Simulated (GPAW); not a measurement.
# Settings that the conductance of pentane-1,5-dithiol between two Cu chains needs, part 3 of 4

Aim: the cheapest settings that leave the conductance of pentane-1,5-dithiol between two Cu chains unchanged.

GPAW 26.7.0; GPAW LCAO, PAW setups; Landauer transmission from Green's functions with principal layers (ASE), zero bias.

So far, conductance (G₀): step 2 (base settings) 0.0183; step 9 (grid spacing 0.26 Å) 0.0184; step 10 (grid spacing 0.22 Å) 0.0184; step 12 (grid spacing 0.14 Å) 0.0184; step 14 (density threshold: conv = 0.1) 0.0208. Also open channels of the lead at the Fermi level (one spin): 1 in steps 2, 4, 6, 8 and 14.

### 15. Density threshold: conv = 0.01

File run.py:

```python
import json
import numpy as np
from ase import Atoms
from ase.transport.calculators import TransportCalculator
from gpaw import GPAW, FermiDirac
from gpaw.lcao.tools import get_lcao_hamiltonian
from scipy.linalg import eigh

# The junction with lead layers at both ends, along the third cell vector
device = Atoms(
    ['Cu', 'Cu', 'Cu', 'Cu', 'Cu', 'S', 'H', 'H', 'C', 'C', 'H', 'H', 'H', 'C', 'H', 'H', 'H', 'C', 'C', 'H', 'H', 'S', 'Cu', 'Cu', 'Cu', 'Cu', 'Cu'],
    positions=[
        [5.79973, 5.84448, 1.15000],
        [5.79973, 5.84448, 3.45000],
        [5.79973, 5.84448, 5.75000],
        [5.79973, 5.84448, 8.05000],
        [5.79973, 5.84448, 10.35000],
        [6.67257, 4.12960, 11.62806],
        [8.34604, 5.02176, 13.09647],
        [8.34582, 3.25001, 13.10133],
        [7.70332, 4.13602, 13.12243],
        [6.83407, 4.13808, 14.37707],
        [6.18566, 5.02333, 14.38501],
        [6.18289, 3.25485, 14.38530],
        [8.34946, 5.01917, 15.64182],
        [7.69735, 4.13718, 15.64182],
        [8.34748, 3.25372, 15.64182],
        [6.18288, 3.25487, 16.89834],
        [6.18568, 5.02334, 16.89864],
        [6.83407, 4.13809, 16.90657],
        [7.70332, 4.13601, 18.16121],
        [8.34581, 3.25000, 18.18231],
        [8.34606, 5.02175, 18.18717],
        [6.67257, 4.12960, 19.65558],
        [5.79973, 5.84448, 20.93364],
        [5.79973, 5.84448, 23.23364],
        [5.79973, 5.84448, 25.53364],
        [5.79973, 5.84448, 27.83364],
        [5.79973, 5.84448, 30.13364]],
    cell=[[11.59946, 0.0, 0.0], [0.0, 11.68896, 0.0], [0.0, 0.0, 31.28364]],
    pbc=True)

# One principal layer of the lead: the first 3 atoms of the device
lead = Atoms(
    ['Cu', 'Cu', 'Cu'],
    positions=[
        [5.79973, 5.84448, 1.15000],
        [5.79973, 5.84448, 3.45000],
        [5.79973, 5.84448, 5.75000]],
    cell=[[11.59946, 0.0, 0.0], [0.0, 11.68896, 0.0], [0.0, 0.0, 6.9]],
    pbc=True)

settings = dict(mode='lcao', basis='szp(dzp)', xc='PBE', h=0.2,
                occupations=FermiDirac(0.1), maxiter=250,
                mixer=dict(beta=0.1, nmaxold=8, weight=100.0),
                convergence=dict(density=0.01))
energies = np.arange(-2, 2 + 1e-9, 0.05)
eta = 0.0001
n1, n2 = 1, 1
# k and -k transmit alike, so half of the mesh across the current serves
mesh = [(i, j) for i in range(n1) for j in range(n2) if (i, j) <= (-i % n1, -j % n2)]
weights = np.array([1 if (i, j) == (-i % n1, -j % n2) else 2 for i, j in mesh]) / (n1 * n2)

# [... helper functions left out ...]
fermi_lead = ground_state(lead, (1, 1, 16), 'lead.txt')
fermi_device = ground_state(device, (1, 1, 3), 'device.txt')
# [... loop over the mesh left out, but for ...]
        # Shift the lead onto the potential of the device's first layer
        shift = ((H[:, 0, 0] - H0[:, 0, 0]) / S0[0, 0]).real.mean()
# [...]
kT = 8.617333e-5 * 77
bias = [0.1, 0.2, 0.5, 1.0, 1.5, 2.0]
# [... integrals and printing left out ...]
```

The run is started by

```console
$ OMP_NUM_THREADS=1 OPENBLAS_NUM_THREADS=2 python run.py
```

Log:

```text
basis functions: device 193, principal layer 27
Fermi level: lead -4.0446 eV, device -4.0028 eV; lead shifted by -0.0191 eV
largest coupling past the next layer 4.61e-05 eV, largest misfit of the first layer 0.086 eV
  E-E_F (eV)   T (one spin)  channels
    -2.000    6.7944e-02    1.0000
    -1.950    1.8892e-05    1.0000
    -1.900    7.6418e-06    1.0000
    -1.850    6.9595e-04    1.0000
    -1.800    2.6762e-01    1.0000
    -1.750    6.4037e-03    3.0000
    -1.700    2.2286e-03    3.0000
    -1.650    8.9695e-04    3.0000
    -1.600    8.6886e-04    3.0000
    -1.550    1.1782e-03    3.0000
    -1.500    1.0719e-03    3.0000
    -1.450    1.8722e-03    3.0000
    -1.400    4.4605e-03    3.0000
    -1.350    7.1087e-02    3.0000
    -1.300    9.7448e-06    3.0000
    -1.250    1.8833e-03    4.0000
[...]
1.650    5.9760e-05    1.0000
     1.700    5.6592e-05    1.0000
     1.750    5.3688e-05    1.0000
     1.800    5.1020e-05    1.0000
     1.850    4.8562e-05    1.0000
     1.900    4.6294e-05    1.0000
     1.950    4.4198e-05    1.0000
     2.000    4.2256e-05    1.0000
conductance at 77 K: 0.020765 G0 a cell; thermopower 29.41 uV/K
current from the zero-bias T(E) at 0.1 V: 0.18502 uA
current from the zero-bias T(E) at 0.2 V: 0.59366 uA
current from the zero-bias T(E) at 0.5 V: 7.1639 uA
current from the zero-bias T(E) at 1.0 V: 11.152 uA
current from the zero-bias T(E) at 1.5 V: 11.294 uA
current from the zero-bias T(E) at 2.0 V: 11.351 uA
```

The job ended after 2.5 min (2 threads of Intel Xeon Platinum 8259CL at 2.50GHz (Skylake/Cascade Lake), shared host; peak memory 1.5 GiB).

One spin. The transmission, zone mean by energy, zero at the Fermi level:

energy (eV), log10 transmission, zone mean and a bar from the least value:
```
    -2.00       -1.2 ########################
    -1.90       -5.1 
    -1.80       -0.6 ###########################
    -1.70       -2.7 ###############
    -1.55       -2.9 #############
    -1.45       -2.7 ##############
    -1.35       -1.1 ########################
    -1.25       -2.7 ##############
    -1.15       -1.4 ######################
    -1.05       -2.2 ##################
    -0.90       -2.6 ###############
    -0.80       -2.6 ###############
    -0.70       -2.3 #################
    -0.60       -2.2 #################
    -0.50       -2.0 ##################
    -0.40       -1.4 ######################
    -0.25       -0.3 #############################
    -0.20       -0.1 ##############################
    -0.15       -0.2 #############################
    -0.05       -1.3 #######################
     0.00       -1.7 ####################
     0.05       -2.0 ###################
     0.15       -2.4 ################
     0.25       -2.7 ##############
     0.40       -3.0 ############
     0.50       -3.2 ###########
     0.60       -3.4 ##########
     0.70       -3.5 ##########
     0.80       -3.6 #########
     0.90       -3.7 ########
     1.05       -3.9 ########
     1.15       -3.9 #######
     1.25       -4.0 #######
     1.35       -4.1 ######
     1.45       -4.1 ######
     1.55       -4.2 ######
     1.70       -4.2 #####
     1.80       -4.3 #####
     1.90       -4.3 #####
     2.00       -4.4 ####
```

Crossings of the lead's bands, unfolded to its shortest repeat. The open channels, zone mean by energy, zero at the Fermi level:

| energy (eV) | open channels, zone mean |
| --- | --- |
| -2.00 | 1 |
| -1.90 | 1 |
| -1.80 | 1 |
| -1.70 | 3 |
| -1.55 | 3 |
| -1.45 | 3 |
| -1.35 | 3 |
| -1.25 | 4 |
| -1.15 | 4 |
| -1.05 | 4 |
| -0.90 | 4 |
| -0.80 | 4 |
| -0.70 | 6 |
| -0.60 | 6 |
| -0.50 | 6 |
| -0.40 | 4 |
| -0.25 | 4 |
| -0.15 | 3 |
| -0.05 | 1 |
| 0.00 | 1 |
| 0.05 | 1 |
| 0.15 | 1 |
| 0.25 | 1 |
| 0.40 | 1 |
| 0.50 | 1 |
| 0.60 | 1 |
| 0.70 | 1 |
| 0.80 | 1 |
| 0.90 | 1 |
| 1.05 | 1 |
| 1.15 | 1 |
| 1.25 | 1 |
| 1.35 | 1 |
| 1.45 | 1 |
| 1.55 | 1 |
| 1.70 | 1 |
| 1.80 | 1 |
| 1.90 | 1 |
| 2.00 | 1 |

Not self-consistent under bias; the bias window is split evenly. The current through one cell, from the zero-bias transmission by bias:

| bias (V) | current through one cell, from the zero-bias transmission (μA) |
| --- | --- |
| 0.100 | 0.185 |
| 0.200 | 0.594 |
| 0.500 | 7.16 |
| 1.000 | 11.2 |
| 1.500 | 11.3 |
| 2.000 | 11.4 |

The conductance, 0.0208 G₀, lies 13 % above that of the base run.

### 16. Density threshold: conv = 0.001

Edit run.py of step 15 so:

```diff
@@ -55,3 +55,3 @@
                 mixer=dict(beta=0.1, nmaxold=8, weight=100.0),
-                convergence=dict(density=0.01))
+                convergence=dict(density=0.001))
 energies = np.arange(-2, 2 + 1e-9, 0.05)
```

Log:

```text
basis functions: device 193, principal layer 27
Fermi level: lead -4.0446 eV, device -4.0027 eV; lead shifted by 0.0001 eV
largest coupling past the next layer 4.61e-05 eV, largest misfit of the first layer 0.023 eV
  E-E_F (eV)   T (one spin)  channels
    -2.000    6.4754e-02    1.0000
    -1.950    6.6932e-09    1.0000
    -1.900    1.6157e-06    1.0000
[...]
1.950    4.4389e-05    1.0000
     2.000    4.2485e-05    1.0000
conductance at 77 K: 0.018263 G0 a cell; thermopower 27.74 uV/K
current from the zero-bias T(E) at 0.1 V: 0.16067 uA
current from the zero-bias T(E) at 0.2 V: 0.49912 uA
current from the zero-bias T(E) at 0.5 V: 7.2309 uA
current from the zero-bias T(E) at 1.0 V: 11.401 uA
current from the zero-bias T(E) at 1.5 V: 11.539 uA
current from the zero-bias T(E) at 2.0 V: 11.597 uA
```

Run time: 2.7 min. Hardware: 2 threads; peak memory 1.5 GiB.

The conductance equals that of the base run to 0.2 %.

### 17. Varying the density threshold: conv = 1e-06

Edit run.py of step 16 so:

```diff
@@ -55,3 +55,3 @@
                 mixer=dict(beta=0.1, nmaxold=8, weight=100.0),
-                convergence=dict(density=0.001))
+                convergence=dict(density=1e-06))
 energies = np.arange(-2, 2 + 1e-9, 0.05)
```

Log:

```text
basis functions: device 193, principal layer 27
Fermi level: lead -4.0458 eV, device -4.0024 eV; lead shifted by -0.0015 eV
largest coupling past the next layer 4.61e-05 eV, largest misfit of the first layer 0.023 eV
  E-E_F (eV)   T (one spin)  channels
    -2.000    6.7520e-02    1.0000
    -1.950    1.9969e-07    1.0000
    -1.900    2.1104e-06    1.0000
[...]
1.950    4.4340e-05    1.0000
     2.000    4.2438e-05    1.0000
conductance at 77 K: 0.018335 G0 a cell; thermopower 27.73 uV/K
current from the zero-bias T(E) at 0.1 V: 0.16127 uA
current from the zero-bias T(E) at 0.2 V: 0.50009 uA
current from the zero-bias T(E) at 0.5 V: 7.2234 uA
current from the zero-bias T(E) at 1.0 V: 11.373 uA
current from the zero-bias T(E) at 1.5 V: 11.512 uA
current from the zero-bias T(E) at 2.0 V: 11.572 uA
```

Elapsed: 3.7 min, on 2 threads; peak memory 1.5 GiB.

One spin. Transmission, zone mean against energy, zero at the Fermi level:

energy (eV), log10 transmission, zone mean and a bar from the least value:
```
    -2.00       -1.2 ########################
    -1.90       -5.7 
    -1.80       -0.4 ############################
    -1.70       -2.7 ################
    -1.55       -2.8 ###############
    -1.45       -2.8 ###############
    -1.35       -1.2 ########################
    -1.25       -2.5 #################
    -1.15       -1.6 ######################
    -1.05       -2.0 ####################
    -0.90       -2.6 ################
    -0.80       -2.7 ################
    -0.70       -2.5 #################
    -0.60       -2.2 ##################
    -0.50       -1.7 #####################
    -0.40       -1.2 ########################
    -0.25       -0.1 ##############################
    -0.20       -0.1 ##############################
    -0.15       -0.3 #############################
    -0.05       -1.4 #######################
     0.00       -1.8 #####################
     0.05       -2.0 ####################
     0.15       -2.4 #################
     0.25       -2.7 ################
     0.40       -3.0 ##############
     0.50       -3.2 #############
     0.60       -3.4 ############
     0.70       -3.5 ############
     0.80       -3.6 ###########
     0.90       -3.7 ##########
     1.05       -3.9 ##########
     1.15       -3.9 #########
     1.25       -4.0 #########
     1.35       -4.1 #########
     1.45       -4.1 ########
     1.55       -4.2 ########
     1.70       -4.2 ########
     1.80       -4.3 #######
     1.90       -4.3 #######
     2.00       -4.4 #######
```

The conductance, 0.0183 G₀, lies 0.2 % above that of the base run.

### 18. Convergence in the density threshold

The runs and the base run on one axis.

This step: convergence of the conductance (GPAW 26.7.0).

The conductance by log10 of the density threshold:

| log10 of the density threshold | conductance (G₀) |
| --- | --- |
| -6.00 | 0.0183 |
| -4.00 | 0.0183 |
| -3.00 | 0.0183 |
| -2.00 | 0.0208 |
| -1.00 | 0.0208 |

### 19. Width of the vacuum box

The images of the wire across the vacuum must not overlap or polarise each other.

This step: GPAW LCAO, PAW setups; Landauer transmission from Green's functions with principal layers (ASE), zero bias (GPAW 26.7.0).

The cell differs from the one that the last finished run ended in (a 11.599 → 7.599 Å, b 11.689 → 7.689 Å).

File run.py:

```python
import json
import numpy as np
from ase import Atoms
from ase.transport.calculators import TransportCalculator
from gpaw import GPAW, FermiDirac
from gpaw.lcao.tools import get_lcao_hamiltonian
from scipy.linalg import eigh

# The junction with lead layers at both ends, along the third cell vector
device = Atoms(
    ['Cu', 'Cu', 'Cu', 'Cu', 'Cu', 'S', 'H', 'H', 'C', 'C', 'H', 'H', 'H', 'C', 'H', 'H', 'H', 'C', 'C', 'H', 'H', 'S', 'Cu', 'Cu', 'Cu', 'Cu', 'Cu'],
    positions=[
        [3.79973, 3.84448, 1.15000],
        [3.79973, 3.84448, 3.45000],
        [3.79973, 3.84448, 5.75000],
        [3.79973, 3.84448, 8.05000],
        [3.79973, 3.84448, 10.35000],
        [4.67257, 2.12960, 11.62806],
        [6.34604, 3.02176, 13.09647],
        [6.34582, 1.25001, 13.10133],
        [5.70332, 2.13602, 13.12243],
        [4.83407, 2.13808, 14.37707],
        [4.18566, 3.02333, 14.38501],
        [4.18289, 1.25485, 14.38530],
        [6.34946, 3.01917, 15.64182],
        [5.69735, 2.13718, 15.64182],
        [6.34748, 1.25372, 15.64182],
        [4.18288, 1.25487, 16.89834],
        [4.18568, 3.02334, 16.89864],
        [4.83407, 2.13809, 16.90657],
        [5.70332, 2.13601, 18.16121],
        [6.34581, 1.25000, 18.18231],
        [6.34606, 3.02175, 18.18717],
        [4.67257, 2.12960, 19.65558],
        [3.79973, 3.84448, 20.93364],
        [3.79973, 3.84448, 23.23364],
        [3.79973, 3.84448, 25.53364],
        [3.79973, 3.84448, 27.83364],
        [3.79973, 3.84448, 30.13364]],
    cell=[[7.59946, 0.0, 0.0], [0.0, 7.68896, 0.0], [0.0, 0.0, 31.28364]],
    pbc=True)

# One principal layer of the lead: the first 3 atoms of the device
lead = Atoms(
    ['Cu', 'Cu', 'Cu'],
    positions=[
        [3.79973, 3.84448, 1.15000],
        [3.79973, 3.84448, 3.45000],
        [3.79973, 3.84448, 5.75000]],
    cell=[[7.59946, 0.0, 0.0], [0.0, 7.68896, 0.0], [0.0, 0.0, 6.9]],
    pbc=True)

settings = dict(mode='lcao', basis='szp(dzp)', xc='PBE', h=0.2,
                occupations=FermiDirac(0.1), maxiter=250,
                mixer=dict(beta=0.1, nmaxold=8, weight=100.0),
                convergence=dict(density=0.0001))
energies = np.arange(-2, 2 + 1e-9, 0.05)
eta = 0.0001
n1, n2 = 1, 1
# k and -k transmit alike, so half of the mesh across the current serves
mesh = [(i, j) for i in range(n1) for j in range(n2) if (i, j) <= (-i % n1, -j % n2)]
weights = np.array([1 if (i, j) == (-i % n1, -j % n2) else 2 for i, j in mesh]) / (n1 * n2)

# [... helper functions left out ...]
fermi_lead = ground_state(lead, (1, 1, 16), 'lead.txt')
fermi_device = ground_state(device, (1, 1, 3), 'device.txt')
# [... loop over the mesh left out, but for ...]
        # Shift the lead onto the potential of the device's first layer
        shift = ((H[:, 0, 0] - H0[:, 0, 0]) / S0[0, 0]).real.mean()
# [...]
kT = 8.617333e-5 * 77
bias = [0.1, 0.2, 0.5, 1.0, 1.5, 2.0]
# [... integrals and printing left out ...]
```

Log:

```text
basis functions: device 193, principal layer 27
Fermi level: lead -3.4120 eV, device -3.2140 eV; lead shifted by -0.0065 eV
largest coupling past the next layer 4.61e-05 eV, largest misfit of the first layer 0.024 eV
  E-E_F (eV)   T (one spin)  [channel counts left out]
    -2.000    7.0068e-02
    -1.950    3.3072e-08
    -1.900    2.2974e-06
    -1.850    8.4656e-04
    -1.800    3.5161e-01
    -1.750    1.5399e-03
    -1.700    1.8825e-03
    -1.650    1.6432e-03
    -1.600    1.6029e-03
    -1.550    1.5265e-03
    -1.500    1.3482e-03
    -1.450    1.5828e-03
    -1.400    2.8994e-03
    -1.350    5.4254e-02
    -1.300    1.0940e-05
    -1.250    2.7211e-03
[...]
1.650    6.4528e-05
     1.700    6.1250e-05
     1.750    5.8244e-05
     1.800    5.5479e-05
     1.850    5.2929e-05
     1.900    5.0571e-05
     1.950    4.8386e-05
     2.000    4.6358e-05
conductance at 77 K: 0.018479 G0 a cell; thermopower 27.45 uV/K
current from the zero-bias T(E) at 0.1 V: 0.16217 uA
current from the zero-bias T(E) at 0.2 V: 0.49857 uA
current from the zero-bias T(E) at 0.5 V: 7.1918 uA
current from the zero-bias T(E) at 1.0 V: 11.343 uA
current from the zero-bias T(E) at 1.5 V: 11.481 uA
current from the zero-bias T(E) at 2.0 V: 11.544 uA
```

Wall time 2.1 min (2 threads); peak memory 0.82 GiB.

This step gave:

- conductance: 0.01848 G₀
- thermopower: 27.45 μV/K
- largest misfit of the first principal layer: 0.02351 eV
- shift that aligns the lead: -0.006544 eV
- transmission at the Fermi level (one spin): 0.01789

One spin. The transmission, zone mean by energy, zero at the Fermi level:

energy (eV), log10 transmission, zone mean and a bar from the least value:
```
   -2.000       -1.2 ######################
   -1.800       -0.5 ###########################
   -1.600       -2.8 ###########
   -1.400       -2.5 #############
   -1.200       -1.9 #################
   -1.000       -2.2 ###############
   -0.800       -2.7 ###########
   -0.600       -2.2 ###############
   -0.400       -1.2 ######################
   -0.200       -0.1 ##############################
    0.000       -1.7 ##################
    0.200       -2.6 ############
    0.400       -3.0 #########
    0.600       -3.4 #######
    0.800       -3.6 #####
    1.000       -3.8 ####
    1.200       -3.9 ###
    1.400       -4.1 ##
    1.600       -4.2 #
    1.800       -4.3 #
    2.000       -4.3
```

Not self-consistent under bias; the bias window is split evenly. Current through one cell, from the zero-bias transmission against bias:

| bias (V) | current through one cell, from the zero-bias transmission (μA) |
| --- | --- |
| 0.100 | 0.162 |
| 0.200 | 0.499 |
| 0.500 | 7.19 |
| 1.000 | 11.3 |
| 1.500 | 11.5 |
| 2.000 | 11.5 |

The conductance, 0.0185 G₀, lies 1.0 % above that of the base run.

(Continued in part 4 of 4.)

[Logs are printed without paths, hosts, clocks, repeated set-up lines and the standing remarks that a program may print on its own settings, such as how far it seeks lower states.]

[Hosts, paths, dates, database ids (printed as entryN), source tags and the programs' standing remarks are cut or masked in the printed files.]
